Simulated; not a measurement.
**The valence band of Ge2Sb2Te5 as photoemission sees it**

Wanted: projected DOS of Ge2Sb2Te5, weighted into photoemission and X-ray emission spectra, at several levels of theory.

Calculated with an electronic-structure code; DFT, PBE, plane-wave PAW, default files, scalar-relativistic, in the first sound run; inputs show where later runs differ.

## 1. Starting point

The structure is trigonal, space group P-3m1 (No. 164). Conventional cell: a = 4.294 Å, b = 4.294 Å, c = 17.101 Å, α = 90.00°, β = 90.00°, γ = 120.00°. Nearest to Te lie 3 Sb at 3.01 Å. Nearest to Te lie 3 Ge at 3.00 Å and 3 Sb at 3.20 Å. Nearest to Te lie 6 Ge at 3.04 Å. Nearest to Sb lie 6 Te at 3.01 to 3.20 Å. Nearest to Ge lie 6 Te at 3.00 to 3.04 Å. Farther neighbours and most contacts between anions are not listed.

Coordinates:

```cif
data_structure
_symmetry_space_group_name_H-M 'P-3m1'
_symmetry_Int_Tables_number 164
_cell_length_a 4.2941
_cell_length_b 4.2941
_cell_length_c 17.1013
_cell_angle_alpha 90.000
_cell_angle_beta 90.000
_cell_angle_gamma 120.000
_cell_volume 273.09
loop_
_atom_site_label
_atom_site_type_symbol
_atom_site_symmetry_multiplicity
_atom_site_Wyckoff_symbol
_atom_site_fract_x
_atom_site_fract_y
_atom_site_fract_z
_atom_site_occupancy
Te1 Te 2 d 0.66667 0.33333 0.41989 1
Te2 Te 2 d 0.33333 0.66667 0.20154 1
Te3 Te 1 a 0.00000 0.00000 0.00000 1
Sb1 Sb 2 c 0.00000 0.00000 0.32007 1
Ge1 Ge 2 d 0.66667 0.33333 0.10290 1
```

## 2. Self-consistent run, DOS and bands

The base run gives the projected DOS, from which the spectra are built. The DOS is taken on a denser mesh than the density.

input.yaml reads:

```yaml
crystal:
  lattice:
    - [4.2940644248, 0.0, 0.0]
    - [-2.1470322124, 3.7187688774, 0.0]
    - [0.0, 0.0, 17.101346]
  atoms:
    - { symbol: Te, position: [0.6666666667, 0.3333333333, 0.419892] }
    - { symbol: Te, position: [0.3333333333, 0.6666666667, 0.580108] }
    - { symbol: Te, position: [0.3333333333, 0.6666666667, 0.201542] }
    - { symbol: Te, position: [0.6666666667, 0.3333333333, 0.798458] }
    - { symbol: Te, position: [0.0, 0.0, 0.0] }
    - { symbol: Sb, position: [0.0, 0.0, 0.320068] }
    - { symbol: Sb, position: [0.0, 0.0, 0.679932] }
    - { symbol: Ge, position: [0.6666666667, 0.3333333333, 0.102895] }
    - { symbol: Ge, position: [0.3333333333, 0.6666666667, 0.897105] }
kpoints:
  mp_grid: { grid: [6, 6, 2] }
  band_path:
    path:
      - [[0.0, 0.0, 0.0], [0.5, 0.0, 0.0], [0.333333, 0.333333, 0.0], [0.0, 0.0, 0.0], [0.0, 0.0, 0.5], [0.5, 0.0, 0.5], [0.333333, 0.333333, 0.5], [0.0, 0.0, 0.5]]
      - [[0.5, 0.0, 0.5], [0.5, 0.0, 0.0]]
      - [[0.333333, 0.333333, 0.5], [0.333333, 0.333333, 0.0]]
    npoints: 10
scf:
  occupations: { method: fermi_dirac, width: 0.02 }
  n_extra_bands: 22
hamiltonian:
  xc: pbe
  pseudopotentials: { kind: paw }
output:
  forces: true
  stress: true
  dos:
    projected: true
    de: 0.05
    e_range: [-30, 12]
    nscf_kmesh: { grid: [12, 12, 4] }
  fatbands: true
  write_density: true
  write_potential: true
  elf: true
  volumetric_format: npy
```

Command:

```sh
> dft run input.yaml --threads 4 --pin off --max-ram 8192MiB --backend cpu --events-out ev --progress --plain --runs-dir out
```

Numbers of over 12 decimals in the logs are rounded to 6 here.

The log of the run:

```text
scf.n_extra_bands = 22 over 69 filled bands (N_el = 138.0): the run solves 91 bands
Engine: dft, aarch64-unknown-linux-gnu
Pseudopotentials: kind: paw
Pseudopotential: Te, paw, valence charge 16, recommended cutoff 420 eV (normal), Te.paw
Pseudopotential: Sb, paw, valence charge 15, recommended cutoff 420 eV (normal), Sb.paw
Pseudopotential: Ge, paw, valence charge 14, recommended cutoff 420 eV (normal), Ge.paw
Functional definition: PBE
  parameter kappa = 0.804
  parameter beta = 0.066725
  exchange = pbe_x(kappa = kappa, mu = beta*pi^2/3)
  correlation = pbe_c(beta = beta)
Crystal: 9 atoms, lattice volume = 273.085 Å³
Basis set: ecut = 420 eV, 5295 PW (Γ), exchange–correlation on 60×60×240 points (8 copies of the dense FFT grid, shifted against one another)
Bands: 91, of which v1, the nominal top of the filled ones, is band 69 counted from 1 (68 counted from 0)
Symmetry: 12 space group operations
Space group: P-3m1 (ITA 164), of the structure as read, at distance tolerance 6.5e-5 Å
k-points: 14 of 72
Non-local potential: Te, projectors of the file, l = 0: 2, l = 1: 2, l = 2: 2, l = 3: 2
Non-local potential: Sb, projectors of the file, l = 0: 2, l = 1: 2, l = 2: 2, l = 3: 2
Non-local potential: Ge, projectors of the file, l = 0: 2, l = 1: 2, l = 2: 3, l = 3: 1
PAW form: soft (Blöchl's): semilocal exchange-correlation on the pseudo side does not see the compensation charge
PAW one-centre angular grid: Te, 590 points (default); XC on 64 Gauss nodes
PAW one-centre angular grid: Sb, 590 points (default); XC on 64 Gauss nodes
PAW one-centre angular grid: Ge, 590 points (default); XC on 64 Gauss nodes
Initial density: superposition of atomic densities (neutral atoms: chi_scale 0, normalization atom), corrected by the library's trained network
Initial wavefunctions: pseudopotential atomic-orbital guess
Functional: x = pbe(κ = 0.804, μ = 0.219515), c = pbe(β = 0.066725)
SCF iter   1: F=—  HF=-56459.686158 eV  |F-HF|=—  |Δ(HF+E_count)|=         —  Δρ=1.39e-3  dr2=9.88e-2  ethr=1.77e-3  ⟨swp⟩=6.6  Hψ=5160  notcnv=0  defer=85
preconditioner: auto → Resta (q_TF=auto, 2.435 Å⁻¹)  ε∞=3.6  [insulator: Δε(μ)=0.262 eV  Ē_g=9.705 eV  σ=0.020 eV  W_gap=1.00  n_scr=66 (ndim 8)  ℏωp=15.6 eV  f_vac=0.012  D(μ)=0.01/eV (n_scr^D=0)  ε∞_Penn≈3.6]
SCF iter   2: F=—  HF=-56459.692731 eV  |F-HF|=—  |Δ(HF+E_count)|=   6.57e-3  Δρ=2.12e-3  dr2=3.55e-1  ethr=7.16e-5  ⟨swp⟩=2.8  Hψ=1854  notcnv=0  defer=205
SCF iter   3: F=—  HF=-56459.675324 eV  |F-HF|=—  |Δ(HF+E_count)|=   1.74e-2  Δρ=5.37e-4  dr2=2.23e-3  ethr=7.16e-5  ⟨swp⟩=2.4  Hψ=1304  notcnv=0  defer=205
SCF iter   4: F=—  HF=-56459.675575 eV  |F-HF|=—  |Δ(HF+E_count)|=   2.51e-4  Δρ=2.24e-4  dr2=2.34e-4  ethr=1.61e-6  ⟨swp⟩=2.0  Hψ=1328  notcnv=0  defer=205
SCF iter   5: F=—  HF=-56459.675627 eV  |F-HF|=—  |Δ(HF+E_count)|=   5.23e-5  Δρ=7.03e-5  dr2=1.62e-5  ethr=1.70e-7  ⟨swp⟩=2.0  Hψ=1370  notcnv=0  defer=205
SCF iter   6: F=—  HF=-56459.675466 eV  |F-HF|=—  |Δ(HF+E_count)|=   1.61e-4  Δρ=3.23e-5  dr2=3.34e-6  ethr=1.18e-8  ⟨swp⟩=2.0  Hψ=1870  notcnv=0  defer=205
SCF iter   7: F=—  HF=-56459.675469 eV  |F-HF|=—  |Δ(HF+E_count)|=   2.71e-6  Δρ=7.94e-6  dr2=2.22e-7  ethr=2.42e-9  ⟨swp⟩=2.0  Hψ=1405  notcnv=0  defer=205
SCF iter   8: F=-56459.675469 eV  HF=-56459.675469 eV  |F-HF|=2.09e-8  |Δ(HF+E_count)|=   3.21e-7  Δρ=2.37e-6  dr2=2.08e-8  ethr=7.25e-11  ⟨swp⟩=19.9  Hψ=10744  notcnv=0
SCF 1 converged in 8 iterations: F = -56459.675469 eV  dr2 = 2.08e-8
  greatest PAW one-centre occupation: 0.998 electrons in one spin orbital (limit 2), on the Ge atom at site 8 (counted from 0), in its partial waves of l = 2
NSCF: frozen V_eff on 93 k-points
NSCF: frozen V_eff on 69 k-points
SCF converged after 8 iterations
Free energy (F): -56459.675469 eV
Harris-Foulkes:  -56459.675469 eV  (|F-HF|=2.09e-8)
Internal energy: -56459.675456 eV  (E = F + TS)
E sigma→0 (E₀):  -56459.675462 eV
Entropy (-TS):   -0.000013 eV (-0.001 meV/atom)
Fermi energy:    9.323332 eV
--- Per-component energies (eV) ---
  E_band       = -1938.065498
  E_kinetic    = 1530.273686
  E_local      = -14574.875751  (includes V_loc(G=0)·N_el)
  E_nonlocal   = -2.170593
  E_hartree    = 7718.397389
  E_xc         = -1047.451337
  E_vxc        = -839.007784  (∫ρ·V_xc dr)
  E_paw        = -36488.214306  (= ΣΔE_a)
  E_vpaw       = -3489.081967  (= ΣTr[D̂ρ^β])
  E_aug_tail   = -0.000341  (compensation charges beyond the density's cutoff)
  E_ewald      = -13595.634202
  E_smearing   = -0.000013  (= −TS)
  E_closure    = -0.000000  (closes the sum)
  Σ components = -56459.675469   (vs F -56459.675469, Δ=0.00e0)
--- Forces (eV/Å), atoms counted from 1 ---
  atom   1  Te     0.00000000     0.00000000    -0.07450534
  atom   2  Te     0.00000000    -0.00000000     0.07450534
  atom   3  Te    -0.00000000     0.00000000    -0.06357587
  atom   4  Te    -0.00000000    -0.00000000     0.06357587
  atom   5  Te     0.00000000    -0.00000000     0.00000000
  atom   6  Sb     0.00000000    -0.00000000    -0.05066626
  atom   7  Sb    -0.00000000     0.00000000     0.05066626
  atom   8  Ge     0.00000000    -0.00000000    -0.07305841
  atom   9  Ge     0.00000000     0.00000000     0.07305841
  max |Σ_I F_I| component: 1.39e-17 eV/Å
--- Stress (GPa, compression-positive) ---
        0.294357       0.000000      -0.000000
       -0.000000       0.294357      -0.000000
       -0.000000      -0.000000       0.353647
  P = ⅓ Tr σ = 0.3141 GPa (3.141 kbar)
--- Band table (eV; the first three rows and the last of 14) ---
  k-point 0: bands = [... 65 lower, 7.9276, 8.0507, 8.3622, 9.1927, 9.4696, 9.4696, 9.5168, 10.1119, ... 18 higher]
  k-point 1: bands = [... 65 lower, 7.8469, 7.8469, 8.4946, 9.0559, 9.6944, 9.6944, 9.7641, 9.7641, ... 18 higher]
  k-point 2: bands = [... 65 lower, 7.8712, 8.1296, 8.5300, 8.9642, 9.7467, 9.7886, 10.3145, 10.3928, ... 18 higher]
  k-point 13: bands = [... 65 lower, 7.4733, 7.8426, 7.8426, 7.9229, 10.7372, 10.7372, 10.9050, 10.9050, ... 18 higher]
```

Elapsed: 60 s, on 4 threads of Arm Neoverse V2, shared host; peak memory 1.6 GiB; 4 min of CPU time.

Numbers from this step:

```yaml
free_energy: -56459.6755 eV
fermi_energy: 9.323 eV
symmetry_operations: 12
pressure: 0.3141 GPa
gap_on_the_k_mesh: 0.2770 eV
zero_of_energy: valence-band maximum
share_of_occupied_states_in_no_projected_shell: 0.0036 of the occupied states in the window
gap_on_the_path: 0.256 eV
least_direct_gap_on_the_path: 0.277 eV
valence_top_on_path: 0 eV
```

The electronic bands at the labelled points (eV, zero at the valence-band maximum; v1 is the highest filled band, c1 the lowest empty one):

| point | v4 | v3 | v2 | v1 | c1 | c2 | c3 | c4 |
| --- | --- | --- | --- | --- | --- | --- | --- | --- |
| Γ | -1.26 | -1.14 | -0.83 | 0.00 | 0.28 | 0.28 | 0.32 | 0.92 |
| halfway | -1.55 | -1.18 | -0.68 | -0.51 | 0.71 | 0.80 | 0.97 | 1.58 |
| M | -1.62 | -1.53 | -1.30 | -0.82 | 0.46 | 0.96 | 1.03 | 1.27 |
| halfway | -1.70 | -1.41 | -1.09 | -0.80 | 0.56 | 0.99 | 1.16 | 1.78 |
| K | -2.33 | -0.77 | -0.77 | -0.67 | 0.70 | 0.70 | 0.94 | 2.67 |
| halfway | -1.53 | -1.00 | -0.61 | -0.47 | 0.57 | 0.85 | 0.88 | 1.55 |
| Γ | -1.26 | -1.14 | -0.83 | 0.00 | 0.28 | 0.28 | 0.32 | 0.92 |
| halfway | -1.30 | -1.26 | -0.76 | -0.08 | 0.35 | 0.35 | 0.44 | 0.78 |
| A | -1.35 | -1.35 | -0.70 | -0.14 | 0.50 | 0.50 | 0.57 | 0.57 |
| halfway | -1.36 | -1.17 | -1.07 | -0.43 | 0.77 | 0.88 | 1.25 | 1.33 |
| L | -2.08 | -1.81 | -1.29 | -0.56 | 0.35 | 0.56 | 1.56 | 1.60 |
| halfway | -2.18 | -1.57 | -0.75 | -0.75 | 0.65 | 0.90 | 1.61 | 1.63 |
| H | -1.72 | -1.35 | -1.35 | -1.27 | 1.54 | 1.54 | 1.71 | 1.71 |
| halfway | -1.50 | -1.10 | -0.93 | -0.77 | 0.99 | 1.02 | 1.36 | 1.41 |
| A | -1.35 | -1.35 | -0.70 | -0.14 | 0.50 | 0.50 | 0.57 | 0.57 |
| jump to L | -2.08 | -1.81 | -1.29 | -0.56 | 0.35 | 0.56 | 1.56 | 1.60 |
| halfway | -1.92 | -1.41 | -1.40 | -0.76 | 0.59 | 0.73 | 0.89 | 1.52 |
| M | -1.62 | -1.53 | -1.30 | -0.82 | 0.46 | 0.96 | 1.03 | 1.27 |
| jump to H | -1.72 | -1.35 | -1.35 | -1.27 | 1.54 | 1.54 | 1.71 | 1.71 |
| halfway | -2.06 | -1.04 | -1.04 | -0.92 | 1.01 | 1.01 | 1.23 | 2.27 |
| K | -2.33 | -0.77 | -0.77 | -0.67 | 0.70 | 0.70 | 0.94 | 2.67 |

Of the projections kept (Te s, Te p, Sb s, Sb p, Ge s, Ge p, not projected), the largest for each band there; the rest of the weight can lie on other orbitals:

```
point         v4         v3         v2         v1         c1         c2         c3         c4
    Γ  Te p 0.98  Te p 0.51  Te p 0.46  Te p 0.73  Sb p 0.40  Sb p 0.40  Ge p 0.41  Sb p 0.47
    M  Te p 0.86  Te p 0.96  Te p 0.53  Te p 0.67  Sb p 0.37  Te p 0.31  Ge p 0.47  Sb p 0.50
    K  Te p 0.60  Te p 0.85  Te p 0.85  Te p 0.84  Sb p 0.38  Sb p 0.38  Sb p 0.35  Te p 0.48
    Γ  Te p 0.98  Te p 0.51  Te p 0.46  Te p 0.73  Sb p 0.40  Sb p 0.40  Ge p 0.41  Sb p 0.47
    A  Te p 0.96  Te p 0.96  Te p 0.46  Te p 0.54  Ge p 0.50  Ge p 0.50  Sb p 0.56  Sb p 0.56
    L  Te p 0.52  Te p 0.78  Te p 0.98  Te p 0.74  Sb p 0.36  Ge p 0.38  Ge p 0.38  Te p 0.36
```

The DOS has structure finer than the step of the table below, so its rows give means over 1 eV, whole bins alone (the curve runs from -29.8 to 6.35 eV). Peaks (eV: height): total -29.7: 200, -24.9: 200; Te 5p -3.4: 4.96, -1.8: 5.24, -1.3: 5.00, -0.7: 6.90; Te 5s -11.2: 8.31, -10.9: 7.80; Sb 5p -11.2: 0.640, -4.9: 1.42, -3.4: 2.04, 0.9: 3.56; Ge 4p -2.8: 1.26, 0.9: 3.34, 3.3: 1.82, 4.6: 1.93.

Table of DOS by E, zero at the valence-band maximum; means over each step; 7 of 9 lines; values in states/eV/cell:

```csv
E (eV),total,Te 5p,Te 5s,Sb 5p,Ge 4p,Sb 5s,Ge 4s
-26,0,0,0,0,0,0,0
-25,20.0,0.00305,0.00107,3.6e-5,1.3e-4,0,4.5e-6
-24,0,0,0,0,0,0,0
-23,0,0,0,0,0,0,0
-22,0,0,0,0,0,0,0
-21,0,0,0,0,0,0,0
-20,0,0,0,0,0,0,0
-19,0,0,0,0,0,0,0
-18,0,0,0,0,0,0,0
-17,0,0,0,0,0,0,0
-16,0,0,0,0,0,0,0
-15,0,0,0,0,0,0,0
-14,0,0,0,0,0,0,0
-13,0.894,0.0418,0.528,0.0326,0.0229,0.217,0.0510
-12,3.70,0.170,2.44,0.257,0.169,0.436,0.229
-11,5.41,0.0782,4.38,0.275,0.370,0.156,0.134
-10,0.551,0.0925,0.0467,0.00292,0.00229,0.396,0.00869
-9,3.21,0.531,0.595,0.0410,0.0189,1.72,0.298
-8,3.12,0.585,0.409,0.0291,0.0294,0.261,1.80
-7,0.887,0.147,0.215,0.0100,0.0132,0.0797,0.420
-6,0.318,0.0780,0.0671,0.0257,0.0182,0.0149,0.114
-5,3.09,1.72,0.0461,0.889,0.390,0.0113,0.0263
-4,6.32,3.66,0.123,1.56,0.815,0.0496,0.0697
-3,7.29,4.37,0.168,1.42,1.08,0.0781,0.105
-2,6.59,4.40,0.147,0.682,1.02,0.140,0.119
-1,6.20,4.69,0.0784,0.319,0.342,0.274,0.376
0,0.762,0.362,0.0294,0.157,0.125,0.0333,0.0344
1,7.05,1.96,0.354,2.38,1.96,0.0587,0.0416
2,5.54,2.09,0.159,1.75,1.05,0.0296,0.0739
3,5.72,1.84,0.0904,1.02,1.53,0.0156,0.0444
4,6.10,1.53,0.0508,0.585,1.44,0.00765,0.0209
5,5.63,0.878,0.0230,0.195,0.948,0.00436,0.00495
```

Simulated valence spectra by photon energy, shown to 13 eV, since a deeper line would dwarf them at some energies; the 100 % can be that line's tail at the edge; this run's widths, added to any smearing of the DOS itself: Gaussian 0.2 eV, Lorentzian 0.1 eV plus 0.05 an eV of depth. The intensity by binding energy, zero at the valence-band maximum; values in % of the maximum within 13 eV:

```csv
binding energy (eV),21.2 eV,150 eV,1486.7 eV,8047.8 eV,9251.7 eV
-1.0,1.46,2.62,2.26,1.08,1.01
-0.5,2.29,3.11,3.12,1.59,1.48
0.0,5.29,4.75,6.21,3.48,3.25
0.5,50.9,29.5,53.7,33.0,30.8
1.0,85.1,42.6,84.2,50.1,46.6
1.5,85.2,38.2,79.4,45.1,41.7
2.0,94.4,43.0,87.9,49.0,45.2
2.5,94.8,42.6,87.9,48.5,44.7
3.0,96.6,42.6,89.2,49.0,45.1
3.5,98.2,42.2,90.1,49.4,45.4
4.0,82.3,35.8,75.8,41.5,38.1
4.5,57.3,25.9,53.2,29.0,26.7
5.0,44.9,21.5,42.5,23.2,21.4
5.5,19.2,13.0,20.5,11.6,10.7
6.0,5.83,12.0,12.3,8.59,8.28
6.5,4.12,15.0,14.1,10.7,10.4
7.0,4.66,22.4,20.9,16.8,16.5
7.5,7.06,38.3,36.4,29.9,29.2
8.0,9.55,51.2,49.1,40.3,39.3
8.5,10.3,54.2,53.4,46.1,45.3
9.0,9.10,52.0,52.6,49.0,48.5
9.5,7.17,44.8,44.9,42.5,42.2
10.0,2.82,26.2,24.2,22.3,22.2
10.5,2.36,36.9,34.6,33.4,33.3
11.0,4.32,87.7,87.0,87.1,87.1
11.5,-,92.0,91.7,91.2,91.1
12.0,-,64.3,62.5,60.9,60.8
12.5,-,44.3,41.0,39.1,39.0
```

Maxima picked by a test of local sharpness, so broad peaks and shoulders can be missing; peaks within 0.45 eV of a curve's cut are left out. Valence peaks, by row:

```
photon energy (eV)  binding energy (eV)  height (% of the maximum within 13 eV)  main shell  its share (%)
              21.2                8.323                                   10.78       Te 5p          91.23
              21.2                3.523                                   98.79       Te 5p          71.26
              21.2                2.773                                     100       Te 5p          74.88
              21.2                1.923                                   96.17       Te 5p           81.6
              21.2                1.323                                   85.47       Te 5p           89.4
              21.2               0.7735                                   92.81       Te 5p          92.41
               150                24.97                                    2508       Ge 3d          99.97
               150                11.27                                     100       Te 5s          80.57
               150                8.924                                   52.24       Sb 5s          42.65
               150                8.323                                   55.96       Ge 4s          51.17
               150                3.523                                   42.42       Te 5p          47.88
               150                2.724                                   44.41       Te 5p          48.72
               150                1.923                                   43.92       Te 5p          51.55
               150               0.7735                                    50.5       Te 5p          48.99
              1487                24.97                                   321.7       Ge 3d          94.39
              1487                11.27                                     100       Te 5s          81.71
              1487                8.973                                   52.73       Sb 5s          43.78
              1487                8.373                                    54.6       Ge 4s          42.57
              1487                3.523                                   90.65       Te 5p          63.51
              1487                2.773                                    92.4       Te 5p          66.28
              1487                1.923                                   89.72       Te 5p          71.53
              1487               0.7735                                   95.57       Te 5p          73.39
              8048                24.97                                   11.23       Ge 3d          81.88
              8048                11.27                                     100       Te 5s           88.3
              8048                9.024                                   49.06       Sb 5s          51.86
              8048                8.424                                   46.27       Ge 4s          37.91
              8048                3.523                                   49.67       Te 5p          64.13
              8048                2.773                                    50.8       Te 5p           66.7
              8048                1.873                                   50.23       Te 5p          71.03
              8048               0.7735                                   58.15       Te 5p          66.73
              9252                24.97                                   8.326       Ge 3d           80.4
              9252                11.22                                     100       Te 5s          89.15
              9252                9.024                                   48.66       Sb 5s          52.48
              9252                3.523                                   45.63       Te 5p          63.57
              9252                2.773                                   46.75       Te 5p             66
              9252                1.873                                   46.37       Te 5p          70.07
              9252               0.7735                                   54.17       Te 5p          65.23
```

[end of part 1 of 4]

[Logs are printed without paths, hosts, clocks, repeated set-up lines and the standing remarks that a program may print on its own settings, such as how far it seeks lower states.]

[Hosts, paths, dates, database ids (printed as entryN), source tags and the programs' standing remarks are cut or masked in the printed files.]

[Maps of the electrostatic potential energy from the program leave out the sawtooth potential of an applied field or a dipole correction, so their vacuum need not be flat; work functions include it.]

[Peak lists hold at most the 14 tallest peaks of each spectrum; further lines can be left out.]
